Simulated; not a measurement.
Entries from a set of simulations; values are calculated unless marked as measured.

```
! title: The stack of 2H-MoSSe under 1T-SnO2, shifted by a third of the diagonal between two gates
! method: plane-wave DFT, PBE-D3(BJ), built-in PAW (and 1 further level or step)
! program: unnamed code
! settings of one run: cutoff 420 eV, 24×24×1 k-mesh, smearing width 0.02585 eV, 2 layers, stack of 2H-MoSSe under 1T-SnO2, shifted by a third of the diagonal, gates two, opposite, displacement field 0, distance from the layer to a gate 5 Å
! cost: 9 runs, 8.7 min in all on 4 threads of Intel Xeon Platinum 8488C (Sapphire Rapids), shared host (the runs of this entry)
! notes: The program’s warnings: xc potential rough in thin density. Spin-orbit coupling is left out, which matters for the bands of elements this heavy.
! gap with uncharged gates: 1.04 eV
! electrostatic distance between the gates: 9.34 Å
! geometric distance between the gates: 18.0 Å
! gap at 3.62 V/nm: 1.36 eV
CELL_PARAMETERS angstrom
3.21956 0.00000 0.00000
-1.60978 2.78822 0.00000
0.00000 0.00000 46.11267
ATOMIC_POSITIONS crystal
Se 0.33333 0.66667 0.41312
Mo 0.00000 0.00000 0.45018
S 0.33333 0.66667 0.48327
O 0.00000 0.00000 0.54299
Sn 0.33333 0.66667 0.56496
O 0.66667 0.33333 0.58688
```

[Logs are printed without paths, hosts, clocks, repeated set-up lines and the standing remarks that a program may print on its own settings, such as how far it seeks lower states.]

[Hosts, paths, dates, database ids (printed as entryN), source tags and the programs' standing remarks are cut or masked in the printed files.]

[Maps of the electrostatic potential energy from the program leave out the sawtooth potential of an applied field or a dipole correction, so their vacuum need not be flat; planar profiles and work functions include it.]
